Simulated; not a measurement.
# Li on Ni(111): change of the work function

How does Li on the fcc site change the work function of Ni(111) as the layer fills?

Main program and level: unnamed code; plane-wave DFT, PBE, built-in PAW.

This is a report of a sequence of runs, with most program output left out.

## 1. Starting point

The cell holds 4 atoms: 4 Ni. Its edges and angles: a = 2.489 Å, b = 2.489 Å, c = 24.097 Å, α = 90.0°, β = 90.0°, γ = 60.0°. Vacuum lies along c.

## 2. The clean slab

The bare slab comes first, as the zero from which every change is counted. The two lowest layers are held at bulk places and the upper ones relax. The dipole correction removes the false field that a one-sided slab makes across the periodic vacuum, so each face gets a flat vacuum level of its own.

Contents of input.yaml:

```yaml
crystal:
  lattice:
    - [2.4890158698, 0.0, 0.0]
    - [1.2445079349, 2.1555509736, 0.0]
    - [0.0, 0.0, 24.0968188426]
  atoms:
    - { symbol: Ni, position: [0.0, 0.0, 0.3734932839], spin: 0.7 }
    - { symbol: Ni, position: [0.3333333333, 0.3333333333, 0.4578310946], spin: 0.7 }
    - { symbol: Ni, position: [0.6666666667, 0.6666666667, 0.5421689054], spin: 0.7 }
    - { symbol: Ni, position: [0.0, 0.0, 0.6265067161], spin: 0.7 }
magnetization:
  spin_polarized: true
kpoints:
  mp_grid: { grid: [12, 12, 1] }
hamiltonian:
  xc: pbe
scf:
  occupations: { method: fermi_dirac, width: 0.1 }
  convergence: { dr2_threshold: 1.0e-08 }
efield:
  axis: 3
  dipole_correction: true
  ramp_position: 0.97
  ramp_width: 0.06
relax:
  f_tol: 0.02
  max_steps: 60
  constraints: [{ sites: [0, 1] }]
output:
  write_potential: true
  write_density: true
  volumetric_format: npy
```

The run is started by

```console
dft run input.yaml --threads 4 --pin off --max-ram 16384MiB --backend cpu --events-out ev --progress --plain --runs-dir out
```

It took 31 s on 4 threads of Arm Neoverse V1, shared host; peak memory 0.53 GiB; 1.9 min of CPU time.

Relaxation path:

```
step  energy less that of the first step (eV)  largest force component (eV/Å)
   1                                   0.0000                          0.1468
   2                                  -0.0014                          0.0868
   3                                  -0.0021                          0.0025
```

The run keeps the 6 symmetry operations that it works with, so distortions that break them were not tested.

The atoms that moved most (Å):

```
atom     dx     dy      dz  length
 Ni4  0.000  0.000  -0.034   0.034
 Ni3  0.000  0.000  -0.007   0.007
```

Numbers from this step:

```yaml
energy_at_zero_smearing: -23357.5774 eV
total_moment: 2.660 μB
site_moments: 0.6971, 0.7155, 0.7170, 0.7006 μB
work_function_upper_face: 5.072 eV
dipole_along_the_normal: 3.00e-4 e·Å
```

Running mean over 2.032 Å of the planar mean; the ramp of the sawtooth is left out. The electron's electrostatic potential energy less the Fermi level by z:

z (Å), electron's electrostatic potential energy less the Fermi level (eV) and a bar from the least value:
```
      3.0        5.1 ##############################
      3.5        5.1 ##############################
      4.0        5.1 ##############################
      4.5        5.1 ##############################
      5.0        5.1 ##############################
      5.5        5.1 ##############################
      6.0        5.0 ##############################
      6.5        4.9 ##############################
      7.0        4.4 #############################
      7.5        2.2 #########################
      8.0       -3.2 ##############
      8.5       -8.4 ####
      9.0      -10.0 #
      9.5      -10.3 #
     10.0      -10.3 #
     10.5      -10.4 #
     11.0      -10.4 
     11.5      -10.4 
     12.0      -10.5 
     12.5      -10.5 
     13.0      -10.4 
     13.5      -10.5 
     14.0      -10.6 
     14.5      -10.5 
     15.0      -10.2 #
     15.5       -8.8 ####
     16.0       -4.0 #############
     16.5        1.7 ########################
     17.0        4.3 ############################
     17.5        4.9 ##############################
     18.0        5.0 ##############################
     18.5        5.1 ##############################
     19.0        5.1 ##############################
     19.5        5.1 ##############################
     20.0        5.1 ##############################
     20.5        5.1 ##############################
     21.0        5.1 ##############################
```

Site moment by atom:

```
atom  site moment (μB)
 Ni1             0.697
 Ni2             0.716
 Ni3             0.717
 Ni4             0.701
```

The relaxation took 3 steps and lowered the energy by 0.0021 eV; the largest force on the free atoms ends at 0.0025 eV/Å.

The work function of the upper face is 5.07 eV.

## 3. The covered slab, k-mesh 4×4×1, coverage 0.111 ML

System of this step: Li/Ni(111). The cell holds 37 atoms: 36 Ni and 1 Li. Its edges and angles: a = 7.467 Å, b = 7.467 Å, c = 26.224 Å, α = 90.0°, β = 90.0°, γ = 60.0°. Vacuum lies along c.

The clean slab as it ended is repeated in the plane and the adsorbate is set on one face; the cell's size fixes the coverage, and the k-mesh shrinks with it to keep the sampling density about even. Adsorbate and upper layers relax, since the dipole depends on the height.

Contents of input.yaml:

```yaml
crystal:
  lattice:
    - [7.4670476093, 0.0, 0.0]
    - [3.7335238046, 6.4666529209, 0.0]
    - [0.0, 0.0, 26.2244640224]
  atoms:
    - { symbol: Ni, position: [0.0, 0.0, 0.3431909988], spin: 0.7 }
    - { symbol: Ni, position: [0.1111111111, 0.1111111111, 0.4206863079], spin: 0.72 }
    - { symbol: Ni, position: [0.2222222222, 0.2222222222, 0.4979238951], spin: 0.72 }
    - { symbol: Ni, position: [0.0, 0.0, 0.5743860473], spin: 0.7 }
    - { symbol: Ni, position: [0.0, 0.3333333333, 0.3431909988], spin: 0.7 }
    - { symbol: Ni, position: [0.1111111111, 0.4444444444, 0.4206863079], spin: 0.72 }
    - { symbol: Ni, position: [0.2222222222, 0.5555555556, 0.4979238951], spin: 0.72 }
    - { symbol: Ni, position: [0.0, 0.3333333333, 0.5743860473], spin: 0.7 }
[... 25 atom lines left out ...]
    - { symbol: Ni, position: [0.7777777778, 0.7777777778, 0.4206863079], spin: 0.72 }
    - { symbol: Ni, position: [0.8888888889, 0.8888888889, 0.4979238951], spin: 0.72 }
    - { symbol: Ni, position: [0.6666666667, 0.6666666667, 0.5743860473], spin: 0.7 }
    - { symbol: Li, position: [0.1111111111, 0.1111111111, 0.6568090012] }
magnetization:
  spin_polarized: true
kpoints:
  mp_grid: { grid: [4, 4, 1] }
hamiltonian:
  xc: pbe
scf:
  occupations: { method: fermi_dirac, width: 0.1 }
  convergence: { dr2_threshold: 1.0e-08 }
efield:
  axis: 3
  dipole_correction: true
  ramp_position: 0.97
  ramp_width: 0.06
relax:
  f_tol: 0.02
  max_steps: 60
  constraints:
    - { sites: [0, 1, 4, 5, 8, 9, 12, 13, 16, 17, 20, 21, 24, 25, 28, 29, 32, 33] }
output:
  write_potential: true
  write_density: true
  volumetric_format: npy
```

Wall time 25 min (4 threads); peak memory 9.9 GiB.

The steps of the relaxation:

```
step  energy less that of the first step (eV)  largest force component (eV/Å)
   1                                   0.0000                          0.3132
   2                                  -0.0198                          0.0669
   3                                  -0.0229                          0.0292
   4                                  -0.0239                          0.0017
```

Forces are held to the 6 operations that the run works with; a distortion that breaks them can't arise in this run.

The atoms that moved most (Å):

```
atom      dx      dy      dz  length
Li37   0.000   0.000  -0.113   0.113
Ni20  -0.007  -0.004   0.023   0.025
Ni32   0.007  -0.004   0.023   0.025
Ni24   0.000   0.008   0.023   0.025
Ni16   0.006  -0.003  -0.015   0.017
 Ni8   0.000   0.007  -0.015   0.017
 Ni4  -0.006  -0.003  -0.015   0.017
Ni12  -0.001   0.001   0.013   0.013
```

The relaxed structure:

```
Ni Li
1.0
     7.46705    0.00000    0.00000
     3.73352    6.46665    0.00000
     0.00000    0.00000   26.22446
Ni Li
36 1
Direct
  0.00000 0.00000 0.34319
  0.11111 0.11111 0.42069
  0.22246 0.22246 0.49770
  0.99950 0.99950 0.57381
  0.00000 0.33333 0.34319
  0.11111 0.44444 0.42069
  0.22244 0.55545 0.49837
  0.99950 0.33434 0.57381
  0.00000 0.66667 0.34319
  0.11111 0.77778 0.42069
  0.22246 0.88840 0.49770
  0.99983 0.66675 0.57488
  0.33333 0.00000 0.34319
  0.44444 0.11111 0.42069
  0.55545 0.22244 0.49837
  0.33434 0.99950 0.57381
  0.33333 0.33333 0.34319
  0.44444 0.44444 0.42069
  0.55545 0.55545 0.49837
  0.33268 0.33268 0.57527
  0.33333 0.66667 0.34319
  0.44444 0.77778 0.42069
  0.55637 0.88848 0.49784
  0.33268 0.66797 0.57527
  0.66667 0.00000 0.34319
  0.77778 0.11111 0.42069
  0.88840 0.22246 0.49770
  0.66675 0.99983 0.57488
  0.66667 0.33333 0.34319
  0.77778 0.44444 0.42069
  0.88848 0.55637 0.49784
  0.66797 0.33268 0.57527
  0.66667 0.66667 0.34319
  0.77778 0.77778 0.42069
  0.88848 0.88848 0.49784
  0.66675 0.66675 0.57488
  0.11111 0.11111 0.65249
```

This step gave:

| Property | Result |
| --- | --- |
| energy at zero smearing | -210423.8628 eV |
| total moment | 23.36 μB |
| work function, upper face | 3.190 eV |
| work function, lower face | 5.078 eV |
| dipole along the normal | 0.5037 e·Å |
| step between the vacuum levels | -1.887 eV |

Running mean over 2.032 Å of the planar mean; the ramp of the sawtooth is left out. The electron's electrostatic potential energy less the Fermi level by z:

```
z (Å)  electron's electrostatic potential energy less the Fermi level (eV)
  3.5                                                                 5.08
  4.0                                                                 5.08
  4.5                                                                 5.08
  5.0                                                                 5.07
  5.5                                                                 5.06
  6.0                                                                 5.03
  6.5                                                                 4.89
  7.0                                                                 4.40
  7.5                                                                 2.24
  8.0                                                                -3.19
  8.5                                                                -8.36
  9.0                                                                -10.0
  9.5                                                                -10.3
 10.0                                                                -10.3
 10.5                                                                -10.3
 11.0                                                                -10.4
 11.5                                                                -10.4
 12.0                                                                -10.5
 12.5                                                                -10.4
 13.0                                                                -10.4
 13.5                                                                -10.5
 14.0                                                                -10.6
 14.5                                                                -10.4
 15.0                                                                -10.1
 15.5                                                                -8.88
 16.0                                                                -4.49
 16.5                                                                0.676
 17.0                                                                 2.75
 17.5                                                                 2.96
 18.0                                                                 2.99
 18.5                                                                 3.11
 19.0                                                                 3.17
 19.5                                                                 3.18
 20.0                                                                 3.19
 20.5                                                                 3.19
 21.0                                                                 3.19
 21.5                                                                 3.19
 22.0                                                                 3.19
 22.5                                                                 3.19
 23.0                                                                 3.19
```

Site moment by element, in μB:

```
element  atoms    mean  spread (r.m.s.)   least  largest
     Ni     36   0.693            0.032   0.593    0.720
     Li      1  -0.013            0.000  -0.013   -0.013
```

The atoms farthest from the mean of their element:

```
atom         x, y, z (Å)  site moment (μB)
Ni16   2.49, 0.00, 15.05             0.593
 Ni8   1.24, 2.16, 15.05             0.593
 Ni4  -0.01, 0.00, 15.05             0.593
Ni34   8.71, 5.03, 11.03             0.720
Ni18   4.98, 2.87, 11.03             0.714
Ni10   3.73, 5.03, 11.03             0.714
Ni14   3.73, 0.72, 11.03             0.714
 Ni6   2.49, 2.87, 11.03             0.714
```

The relaxation took 4 steps and lowered the energy by 0.024 eV; the largest force on the free atoms ends at 0.0017 eV/Å.

The covered face has 3.19 eV, -1.88 eV against the clean one; the bare back face has moved by -0.00 eV, a measure of how thin the slab is.

(Part 1 of 3 ends here.)

[Logs are printed without paths, hosts, clocks, repeated set-up lines and the standing remarks that a program may print on its own settings, such as how far it seeks lower states.]

[Hosts, paths, dates, database ids (printed as entryN), source tags and the programs' standing remarks are cut or masked in the printed files.]

[Maps of the electrostatic potential energy from the program leave out the sawtooth potential of an applied field or a dipole correction, so their vacuum need not be flat; planar profiles and work functions include it.]
